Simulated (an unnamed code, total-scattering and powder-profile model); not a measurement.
# AlCo₂: G(r) from the structure

Space group Fm-3m (no. 225), a = 5.4715 Å.

```csv
site,atom,x,y,z
8c,Co,1/4,1/4,3/4
4a,Al,0,0,0
```

A made-up structure: cell and coordinates come from a PBE relaxation of a made-up starting structure.

G(r) = 4πr[ρ(r) − ρ₀] is calculated in real space: each pair gives a Gaussian of variance (Ui + Uj)(1 − δ₂/r² + Qbroad²r²) and weight bi bj/⟨b⟩², damped by exp(−(Qdamp r)²/2) and cut at Qmax. Settings: neutron weights, Uiso Co 0.0096, Al 0.0123 Å², Qmax 35 Å⁻¹, Qdamp 0.02 Å⁻¹, Qbroad 0 Å⁻¹, δ₂ 0 Å², r up to 12.0 Å.

Q: Where are the maxima of G(r), and which pairs make the first ones?

| maximum (Å) | G (Å⁻²) | heaviest pairs near it |
| --- | --- | --- |
| 2.37 | 4.5 | Co–Al 2.369 Å, 4 per Co on average |
| 3.87 | 5.1 | Co–Co 3.869 Å, 12 per Co on average; Al–Al 3.869 Å, 12 per Al on average |

Weights bi bj/⟨b⟩² an atom pair: Co–Co 0.79, Co–Al 1.09, Al–Al 1.51.

Further pairs under 3.3 Å, not among the heaviest above: Co–Co 2.736 Å, 6 per Co.

Maxima of clear prominence from the shortest distance on, r in Å (G in Å⁻²): 2.37 (4.5), 3.87 (5.1), 4.56 (7.1), 5.47 (-1.9), 6.03 (6.3), 6.71 (4.0), 7.09 (2.5), 8.12 (8.5), 8.99 (0.8), 9.79 (4.0), 10.37 (7.6), 11.26 (0.5), 11.80 (3.6).

Cost of the run (unnamed code, cell relaxation, PBE, spin-polarised, AlCo2, 3 atoms, k-mesh 8×8×8, cutoff 420 eV): 7.1 s of wall time on 4 threads of Arm Neoverse V2, shared host.

[Logs are printed without paths, hosts, clocks, repeated set-up lines and the standing remarks that a program may print on its own settings, such as how far it seeks lower states.]

[A formula made up here can match a known compound.]
